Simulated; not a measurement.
**Phonon-limited resistivity of LaS (Fm-3m)**

The plan: relax LaS (Fm-3m), check its phonons, and, if the lattice is stable, compute its Eliashberg function and ρ(T).

Calculated with an electronic-structure code; DFT PBEsol, scalar-relativistic, plane waves, PAW.

### Step 1. Starting point

It takes space group Fm-3m (No. 225, cubic). Conventional cell: a = 5.854 Å, b = 5.854 Å, c = 5.854 Å, α = 90.00°, β = 90.00°, γ = 90.00°. La has 6 S at 2.93 Å nearest. Nearest to S lie 6 La at 2.93 Å. Farther neighbours and most contacts between anions are not listed.

Structure file:

```cif
data_structure
_symmetry_space_group_name_H-M 'P 1'
_symmetry_Int_Tables_number 1
_cell_length_a 4.1394
_cell_length_b 4.1394
_cell_length_c 4.1394
_cell_angle_alpha 60.000
_cell_angle_beta 60.000
_cell_angle_gamma 60.000
_cell_volume 50.15
loop_
_atom_site_label
_atom_site_type_symbol
_atom_site_fract_x
_atom_site_fract_y
_atom_site_fract_z
_atom_site_occupancy
La1 La 0.00000 0.00000 0.00000 1
S2 S 0.50000 0.50000 0.50000 1
```

### Step 2. Relaxing cell and atoms

The structure is brought to rest under this functional.

The input, input.yaml:

```yaml
crystal:
  lattice:
    - [0.0, 2.927, 2.927]
    - [2.927, 0.0, 2.927]
    - [2.927, 2.927, 0.0]
  atoms:
    - { symbol: La, position: [0.0, 0.0, 0.0] }
    - { symbol: S, position: [0.5, 0.5, 0.5] }
kpoints:
  mp_grid: { grid: [10, 10, 10] }
hamiltonian:
  xc: pbesol
scf:
  occupations: { method: gaussian, width: 0.1 }
output:
  forces: true
  stress: true
  eigenvalues: true
  write_density: true
  write_potential: true
  elf: true
  volumetric_format: npy
relax:
  adjacent_minimum: "off"
  f_tol: 0.005
  max_steps: 80
  cell: { stress_tol: 0.05 }
```

Launch:

```console
$ dft run input.yaml --threads 4 --pin off --max-ram 10240MiB --backend cpu --events-out ev --progress --plain --runs-dir out
```

Numbers of over 12 decimals in the logs are rounded to 6 here.

Output:

```text
Engine: dft, aarch64-unknown-linux-gnu
Pseudopotentials: kind: paw
Pseudopotential: La, paw, valence charge 11, recommended cutoff 420 eV (normal), La.paw
Pseudopotential: S, paw, valence charge 6, recommended cutoff 420 eV (normal), S.paw
Functional definition: PBEsol
  exchange = pbesol_x
  correlation = pbesol_c
Crystal: 2 atoms, lattice volume = 50.153 Å³
Basis set: ecut = 420 eV, 941 PW (Γ), exchange–correlation on 60×60×60 points (8 copies of the dense FFT grid, shifted against one another)
Bands: 13, of which v1, the nominal top of the filled ones, is band 9 counted from 1 (8 counted from 0)
Symmetry: 48 space group operations
Space group: Fm-3m (ITA 225), of the structure as read, at distance tolerance 3.7e-5 Å
k-points: 47 of 1000
Non-local potential: La, projectors of the file, l = 0: 3, l = 1: 2, l = 2: 2, l = 3: 3
Non-local potential: S, projectors of the file, l = 0: 2, l = 1: 2, l = 2: 2
PAW form: soft (Blöchl's): semilocal exchange-correlation on the pseudo side does not see the compensation charge
PAW frozen core: La, regenerated for the run's functional, and the local potential with it (the file was generated under x = pbe(κ = 0.804, μ = 0.219515), c = pbe(β = 0.066725))
PAW frozen core: S, regenerated for the run's functional, and the local potential with it (the file was generated under x = pbe(κ = 0.804, μ = 0.219515), c = pbe(β = 0.066725))
PAW one-centre angular grid: La, 590 points (default); XC on 64 Gauss nodes
PAW one-centre angular grid: S, 110 points (default); XC on 64 Gauss nodes
Initial density: superposition of atomic densities (neutral atoms: chi_scale 0, normalization atom), corrected by the library's trained network
Initial wavefunctions: pseudopotential atomic-orbital guess
Functional: x = pbesol(κ = 0.804, μ = 0.123457), c = pbesol(β = 0.046)
SCF iter   1: F=—  HF=-7050.650002 eV  |F-HF|=—  |Δ(HF+E_count)|=         —  Δρ=4.08e-3  dr2=1.41e-2  ethr=1.77e-3  ⟨swp⟩=4.3  Hψ=3062  notcnv=0
preconditioner: auto → Kerker (q_TF=auto, 2.278 Å⁻¹)  [metal: Δε(μ)=0.049 eV  Ē_g=11.654 eV  σ=0.100 eV  W_gap=0.26  n_scr=14 (ndim 8)  ℏωp=20.3 eV  f_vac=0.000  D(μ)=0.99/eV (n_scr^D=8)]
SCF iter   2: F=—  HF=-7050.645993 eV  |F-HF|=—  |Δ(HF+E_count)|=   4.01e-3  Δρ=1.93e-3  dr2=3.08e-3  ethr=8.32e-5  ⟨swp⟩=2.1  Hψ=1352  notcnv=0
SCF iter   3: F=—  HF=-7050.645240 eV  |F-HF|=—  |Δ(HF+E_count)|=   7.53e-4  Δρ=4.47e-4  dr2=1.15e-4  ethr=1.81e-5  ⟨swp⟩=2.0  Hψ=790  notcnv=0
SCF iter   4: F=—  HF=-7050.645232 eV  |F-HF|=—  |Δ(HF+E_count)|=   7.07e-6  Δρ=1.21e-4  dr2=9.45e-6  ethr=6.78e-7  ⟨swp⟩=2.0  Hψ=888  notcnv=0
SCF iter   5: F=—  HF=-7050.645231 eV  |F-HF|=—  |Δ(HF+E_count)|=   1.34e-6  Δρ=3.04e-5  dr2=5.53e-7  ethr=5.56e-8  ⟨swp⟩=2.0  Hψ=880  notcnv=0
SCF iter   6: F=-7050.645231 eV  HF=-7050.645231 eV  |F-HF|=6.73e-9  |Δ(HF+E_count)|=   1.12e-7  Δρ=8.39e-6  dr2=1.85e-8  ethr=5.88e-10  ⟨swp⟩=9.4  Hψ=4341  notcnv=0
SCF 1 converged in 6 iterations: F = -7050.645231 eV  dr2 = 1.85e-8
  greatest PAW one-centre occupation: 0.971 electrons in one spin orbital (limit 2), on the La atom at site 0 (counted from 0), in its partial waves of l = 0
relax step   1: F+E_penalty+E_count = -7050.64523126 eV  Δ(F+E_penalty+E_count) = +0.000e0 eV  max|allowed force component| = 4.421e-30 eV/Å  Δτ_max = 0.0000 Å  P = -2.109 GPa  Ω = 50.153 Å³  (6 SCF iters, dr2 threshold 1.00e-7 eV, accepted)
Crystal: 2 atoms, lattice volume = 47.343 Å³
Initial density: handed on by an earlier stage of this run
Initial wavefunctions: those handed on with the density
iter 1 solved again at ethr=3.15e-6 eV; its pass at ethr=3.10e-3 eV (dr2=5.36e-4 eV) is discarded
SCF iter   1: F=—  HF=-7050.638751 eV  |F-HF|=—  |Δ(HF+E_count)|=         —  Δρ=1.23e-3  dr2=5.38e-4  ethr=3.15e-6  ⟨swp⟩=2.1  Hψ=5707  notcnv=0
preconditioner: auto → Kerker (q_TF=auto, 2.300 Å⁻¹)  [metal: Δε(μ)=0.109 eV  Ē_g=11.804 eV  σ=0.100 eV  W_gap=0.46  n_scr=14 (ndim 8)  ℏωp=20.9 eV  f_vac=0.000  D(μ)=0.87/eV (n_scr^D=0)]
SCF iter   2: F=—  HF=-7050.638608 eV  |F-HF|=—  |Δ(HF+E_count)|=   1.43e-4  Δρ=7.71e-4  dr2=2.38e-4  ethr=3.15e-6  ⟨swp⟩=1.0  Hψ=611  notcnv=0
SCF iter   3: F=—  HF=-7050.638550 eV  |F-HF|=—  |Δ(HF+E_count)|=   5.84e-5  Δρ=1.14e-4  dr2=9.86e-6  ethr=1.40e-6  ⟨swp⟩=1.1  Hψ=616  notcnv=0
SCF iter   4: F=—  HF=-7050.638549 eV  |F-HF|=—  |Δ(HF+E_count)|=   5.79e-7  Δρ=1.53e-5  dr2=1.34e-7  ethr=1.18e-9  ⟨swp⟩=8.4  Hψ=4826  notcnv=0
SCF iter   5: F=-7050.638549 eV  HF=-7050.638549 eV  |F-HF|=5.12e-9  |Δ(HF+E_count)|=   9.28e-8  Δρ=5.72e-6  dr2=1.32e-8  ethr=7.89e-10  ⟨swp⟩=6.2  Hψ=3372  notcnv=0
SCF 2 converged in 5 iterations: F = -7050.638549 eV  dr2 = 1.32e-8
relax step   2: F+E_penalty+E_count = -7050.63854924 eV  Δ(F+E_penalty+E_count) = +6.682e-3 eV  max|allowed force component| = 8.875e-31 eV/Å  Δτ_max = 0.0000 Å  P = +3.156 GPa  Ω = 47.343 Å³  energy of the carried Pulay correction = +7.081e-5 eV  (5 SCF iters, dr2 threshold 2.00e-7 eV, rejected (line search))
Crystal: 2 atoms, lattice volume = 48.989 Å³
iter 1 solved again at ethr=1.25e-6 eV; its pass at ethr=3.10e-3 eV (dr2=2.13e-4 eV) is discarded
SCF iter   1: F=—  HF=-7050.653611 eV  |F-HF|=—  |Δ(HF+E_count)|=         —  Δρ=7.39e-4  dr2=2.04e-4  ethr=1.25e-6  ⟨swp⟩=2.2  Hψ=5720  notcnv=0
preconditioner: auto → Kerker (q_TF=auto, 2.287 Å⁻¹)  [metal: Δε(μ)=0.048 eV  Ē_g=11.730 eV  σ=0.100 eV  W_gap=0.25  n_scr=14 (ndim 8)  ℏωp=20.5 eV  f_vac=0.000  D(μ)=0.94/eV (n_scr^D=0)]
SCF iter   2: F=—  HF=-7050.653561 eV  |F-HF|=—  |Δ(HF+E_count)|=   5.03e-5  Δρ=4.60e-4  dr2=8.96e-5  ethr=1.20e-6  ⟨swp⟩=1.0  Hψ=611  notcnv=0
SCF iter   3: F=—  HF=-7050.653541 eV  |F-HF|=—  |Δ(HF+E_count)|=   2.00e-5  Δρ=7.14e-5  dr2=4.09e-6  ethr=5.27e-7  ⟨swp⟩=1.1  Hψ=616  notcnv=0
SCF iter   4: F=—  HF=-7050.653541 eV  |F-HF|=—  |Δ(HF+E_count)|=   7.94e-9  Δρ=1.11e-5  dr2=6.13e-8  ethr=2.40e-8  ⟨swp⟩=2.4  Hψ=973  notcnv=0
SCF iter   5: F=—  HF=-7050.653541 eV  |F-HF|=—  |Δ(HF+E_count)|=   4.30e-8  Δρ=3.36e-6  dr2=5.99e-9  ethr=3.60e-10  ⟨swp⟩=2.4  Hψ=1016  notcnv=0
SCF iter   6: F=—  HF=-7050.653541 eV  |F-HF|=—  |Δ(HF+E_count)|=   1.70e-9  Δρ=1.10e-6  dr2=4.90e-10  ethr=3.52e-11  ⟨swp⟩=3.0  Hψ=1021  notcnv=0
SCF iter   7: F=—  HF=-7050.653541 eV  |F-HF|=—  |Δ(HF+E_count)|=  5.00e-11  Δρ=2.67e-7  dr2=3.81e-11  ethr=2.88e-12  ⟨swp⟩=3.0  Hψ=1018  notcnv=0
SCF iter   8: F=-7050.653541 eV  HF=-7050.653541 eV  |F-HF|=1.82e-12  |Δ(HF+E_count)|=  1.18e-11  Δρ=3.96e-8  dr2=6.59e-13  ethr=1.00e-12  ⟨swp⟩=5.0  Hψ=2430  notcnv=0
SCF 3 converged in 8 iterations: F = -7050.653541 eV  dr2 = 6.59e-13
relax step   3: F+E_penalty+E_count = -7050.65354089 eV  Δ(F+E_penalty+E_count) = -8.310e-3 eV  max|allowed force component| = 1.446e-30 eV/Å  Δτ_max = 0.0000 Å  P = -0.127 GPa  Ω = 48.989 Å³  energy of the carried Pulay correction = +2.886e-5 eV  (8 SCF iters, accepted)
[...]
relax step   4: F+E_penalty+E_count = -7050.65357005 eV  Δ(F+E_penalty+E_count) = -2.917e-5 eV  max|allowed force component| = 1.473e-29 eV/Å  Δτ_max = 0.0000 Å  P = -0.003 GPa  Ω = 48.921 Å³  energy of the carried Pulay correction = +3.056e-5 eV  (3 SCF iters, dr2 threshold 4.01e-8 eV, accepted)
Initial wavefunctions: pseudopotential atomic-orbital guess (no wavefunctions were taken with the density)
iter 1 solved again at ethr=1.12e-7 eV; its pass at ethr=3.10e-3 eV (dr2=1.90e-5 eV) is discarded
SCF iter   1: F=—  HF=-7050.653540 eV  |F-HF|=—  |Δ(HF+E_count)|=         —  Δρ=6.68e-6  dr2=8.87e-9  ethr=1.12e-7  ⟨swp⟩=3.0  Hψ=5208  notcnv=0
SCF iter   2: F=—  HF=-7050.653542 eV  |F-HF|=—  |Δ(HF+E_count)|=   1.06e-6  Δρ=3.79e-6  dr2=4.24e-9  ethr=5.22e-11  ⟨swp⟩=2.0  Hψ=890  notcnv=0
SCF iter   3: F=—  HF=-7050.653542 eV  |F-HF|=—  |Δ(HF+E_count)|=   1.46e-9  Δρ=6.77e-7  dr2=2.52e-10  ethr=2.50e-11  ⟨swp⟩=2.5  Hψ=1016  notcnv=0
SCF iter   4: F=—  HF=-7050.653542 eV  |F-HF|=—  |Δ(HF+E_count)|=  2.91e-11  Δρ=2.34e-7  dr2=3.40e-11  ethr=1.48e-12  ⟨swp⟩=2.0  Hψ=753  notcnv=0
SCF iter   5: F=-7050.653542 eV  HF=-7050.653542 eV  |F-HF|=2.73e-12  |Δ(HF+E_count)|=  9.09e-13  Δρ=4.36e-8  dr2=7.02e-13  ethr=1.00e-12  ⟨swp⟩=5.0  Hψ=2419  notcnv=0
SCF 5 converged in 5 iterations: F = -7050.653542 eV  dr2 = 7.02e-13
relax step   5: F+E_penalty+E_count = -7050.65354156 eV  Δ(F+E_penalty+E_count) = +2.849e-5 eV  max|allowed force component| = 9.992e-30 eV/Å  Δτ_max = 0.0000 Å  P = -0.003 GPa  Ω = 48.921 Å³  stress off target by 3.10e-3 GPa  SCF on the basis re-selected at this cell (its energy is not comparable with the rows above)  (5 SCF iters)
basis re-selected at this cell: Δ(F+E_penalty+E_count) = +2.849e-5 eV, ΔP = -0.000 GPa vs the last step (what re-selecting the basis moved, of the pressure what is left beyond the Pulay correction that the steps carried, after the strain that the cell walked since its last selection, with what the two solves' SCF thresholds leave and, on support functions, any second-order correction that the steps lacked; it is no m [...]
SCF converged after 5 iterations
Free energy (F): -7050.653542 eV
Harris-Foulkes:  -7050.653542 eV  (|F-HF|=2.73e-12)
Internal energy: -7050.648860 eV  (E = F + TS)
E sigma→0 (E₀):  -7050.651201 eV
Entropy (-TS):   -0.004682 eV (-2.341 meV/atom)
Fermi energy:    11.915713 eV
--- Per-component energies (eV) ---
  E_band       = -16.772526
  E_kinetic    = 301.646596
  E_local      = -378.957827  (includes V_loc(G=0)·N_el)
  E_nonlocal   = 126.472071
  E_hartree    = 120.952101
  E_xc         = -236.125413
  E_vxc        = -236.849043  (∫ρ·V_xc dr)
  E_paw        = -5913.798859  (= ΣΔE_a)
  E_vpaw       = -70.988518  (= ΣTr[D̂ρ^β])
  E_aug_tail   = 0.000002  (compensation charges beyond the density's cutoff)
  E_ewald      = -1071.068989
  E_core_change = 0.231459  (= ΣΔE_core)
  E_smearing   = -0.004682  (= −TS)
  E_closure    = 0.000000  (closes the sum)
  Σ components = -7050.653542   (vs F -7050.653542, Δ=0.00e0)
--- Forces (eV/Å), atoms counted from 1 ---
  atom   1  La    -0.00000000     0.00000000     0.00000000
  atom   2  S      0.00000000     0.00000000     0.00000000
  max |Σ_I F_I| component: 1.79e-29 eV/Å
--- Stress (GPa, compression-positive) ---
       -0.003101      -0.000000      -0.000000
       -0.000000      -0.003101      -0.000000
       -0.000000      -0.000000      -0.003101
  P = ⅓ Tr σ = -0.0031 GPa (-0.031 kbar)
--- Band table (eV; the first three rows and the last of 47) ---
  k-point 0: bands = [... 5 lower, 8.6842, 8.6842, 8.6842, 12.0791, 12.0791, 12.0791, 13.0871, 13.0871]
  k-point 1: bands = [... 5 lower, 8.3287, 8.4656, 8.4656, 12.0268, 12.2277, 12.2277, 13.3245, 13.3245]
  k-point 2: bands = [... 5 lower, 7.5726, 7.9988, 7.9988, 12.0558, 12.6184, 12.6184, 13.6528, 13.6528]
  k-point 46: bands = [... 5 lower, 7.2880, 8.2267, 8.2487, 11.7228, 12.9392, 13.7249, 13.7666, 13.8040]
--- Relaxed structure (4 steps of the walk, 3 accepted, 1 SCFs on fresh bases) ---
  F+E_penalty+E_count = -7050.65354156 eV   max|allowed force component| = 9.992e-30 eV/Å   (the final SCF, on the basis selected at the relaxed cell)
  cell:  # Å, volume = 48.9208 Å³
    - [0, 2.902828, 2.902828]
    - [2.902828, 0, 2.902828]
    - [2.902828, 2.902828, 0]
  atoms:
    - { symbol: La, position: [0, 0, 0] }
    - { symbol: S, position: [0.500000, 0.500000, 0.500000] }
```

The job ended after 3.2 s (4 threads of Arm Neoverse V2, shared host; peak memory 0.29 GiB; 11 s of CPU time).

This run has no spin polarisation although its electron count is odd.

Step by step:

| step | energy less that of the first step (eV) | largest force component (eV/Å) | pressure (GPa) | volume (Å³) |
| --- | --- | --- | --- | --- |
| 1 | 0.0000 | 0.0000 | -2.11 | 50.15 |
| 2 | 0.0067 | 0.0000 | 3.16 | 47.34 |
| 3 | -0.0083 | 0.0000 | -0.13 | 48.99 |
| 4 | -0.0083 | 0.0000 | 0.00 | 48.92 |
| 5* | -0.0083 | 0.0000 | 0.00 | 48.92 |

Relaxation steps marked * repeat the geometry before them on a plane-wave basis chosen anew for their cell, so energy and pressure can jump there. Relaxation step 2 was tried and not accepted.

Forces are held to the 48 operations that the run works with; a distortion that breaks them can't arise in this run.

| conventional cell, symmetrised | before | after | change |
| --- | --- | --- | --- |
| a (Å) | 5.854 | 5.806 | -0.8 % |
| b (Å) | 5.854 | 5.806 | -0.8 % |
| c (Å) | 5.854 | 5.806 | -0.8 % |
| volume (Å³/atom) | 25.08 | 24.46 | -2.5 % |

Final coordinates:

```
La S
1.0
     0.00000    2.90283    2.90283
     2.90283    0.00000    2.90283
     2.90283    2.90283    0.00000
La S
1 1
Direct
  0.00000 0.00000 0.00000
  0.50000 0.50000 0.50000
```

Numbers from this step:

```
pressure          : -0.003101 GPa
volume per atom   : 24.46 Å³
metallic on mesh  : yes
gap on the k-mesh : 0 eV
```

Electrostatic potential energy in the ac plane of the conventional cell at fractional y = 0.000, with atoms of La and S within 0.2 Å of it. With pseudopotentials it is smooth inside the atoms' cores, unlike the true potential.

Ten even steps from '_' (-33 eV) to '@' (13 eV), each cell a mean:
```
--__::##@@%%--..::..**@@%%++__..
__..++%%@@@@**--::++%%@@@@##--__
==**%%@@@@@@@@%%%%%%@@@@@@%%##++
%%%%@@@@@@@@@@@@@@@@@@@@@@@@@@%%
@@@@@@@@@@@@%%####%%%%@@@@@@@@@@
++##@@@@@@%%++::::==##%%@@@@%%**
..--##@@%%**..______==%%@@%%++..
--..++@@%%==__--**__::##@@%%::::
::..**@@%%++__..--__::##@@%%--..
::++%%@@@@##--____..++%%@@@@**--
%%%%@@@@@@%%##++==**%%@@@@@@@@%%
@@@@@@@@@@@@@@%%%%%%@@@@@@@@@@@@
##%%%%@@@@@@@@@@@@@@@@@@@@@@%%##
::==##%%@@@@%%**++##@@@@@@%%++::
____==%%@@%%++....--##@@%%**..__
**__::##@@%%::::--..++@@%%==__--
```
Columns run along a (5.8 Å; values clipped at the 3rd and 97th percentile), rows up along c (5.8 Å), edges of the conventional cell, whose origin can differ from the input's. Atoms in or near the plane, at fractional coordinates: La at (0.00, 0.00), La at (0.50, 0.50), S at (0.50, 0.00), S at (0.00, 0.50).

ELF in the ac plane of the conventional cell at fractional y = 0.000, with atoms of La and S within 0.2 Å of it. It is the smooth field of the valence electrons, not physical close to the nuclei.

Ten even steps from '_' (0.09) to '@' (0.83), each cell a mean:
```
::##@@--::%%@@==::##@@++..##%%--
%%@@##::::##@@@@@@@@@@==..++@@%%
##**--__..++##%%%%%%**--__..++##
::..______..::::--::..______....
++++==..____::--==--..____--==++
@@@@%%==__--##@@@@%%++....**@@@@
**@@@@++..**@@##++%%%%--::%%@@##
__**@@++::##%%::__++@@==--%%@@::
::##@@++..##%%--::##@@--::%%@@==
@@@@@@==..++@@%%%%@@##::::##@@@@
%%%%**--__..++####**--__..++##%%
--::..______....::..______..::::
==--..____--==++++++==..____::--
@@%%++....**@@@@@@@@%%==__--##@@
++%%%%--::%%@@##**@@@@++..**@@##
__++@@==--%%@@::__**@@++::##%%::
```
Columns run along a (5.8 Å), rows up along c (5.8 Å), edges of the conventional cell, whose origin can differ from the input's. Atoms in or near the plane, at fractional coordinates: La at (0.00, 0.00), La at (0.50, 0.50), S at (0.50, 0.00), S at (0.00, 0.50).

Valence density in the ac plane of the conventional cell at fractional y = 0.000, with atoms of La and S within 0.2 Å of it. It is the smooth field of the valence electrons, not physical close to the nuclei.

Ten even steps from '_' (0.1 e/Å³) to '@' (1.6 e/Å³), each cell a mean:
```
@@@@**::..::**++--**==....==@@@@
@@%%==..__..==****++::..__::**@@
==--..______..::--::..______::==
..____________....____________..
....________..::::..________....
==--..____..==**##++::____..::==
****--..__--%%@@@@@@++..__::++**
..**==....==@@@@%%@@##::..--**--
--**==....==@@@@@@@@**::..::**++
**++::..__::**@@@@%%==..__..==**
--::..______::====--..______..::
..____________....____________..
::..________........________..::
##++::____..::====--..____..==**
@@@@++..__::++******--..__--%%@@
%%@@##::..--**--..**==....==@@@@
```
Columns run along a (5.8 Å), rows up along c (5.8 Å), edges of the conventional cell, whose origin can differ from the input's. Atoms in or near the plane, at fractional coordinates: La at (0.00, 0.00), La at (0.50, 0.50), S at (0.50, 0.00), S at (0.00, 0.50).

The largest force is now zero by symmetry and the largest stress component 0.0031 GPa, small enough for phonons.

(Continued in part 2 of 4.)

[Logs are printed without paths, hosts, clocks, repeated set-up lines and the standing remarks that a program may print on its own settings, such as how far it seeks lower states.]

[Hosts, paths, dates, database ids (printed as entryN), source tags and the programs' standing remarks are cut or masked in the printed files.]
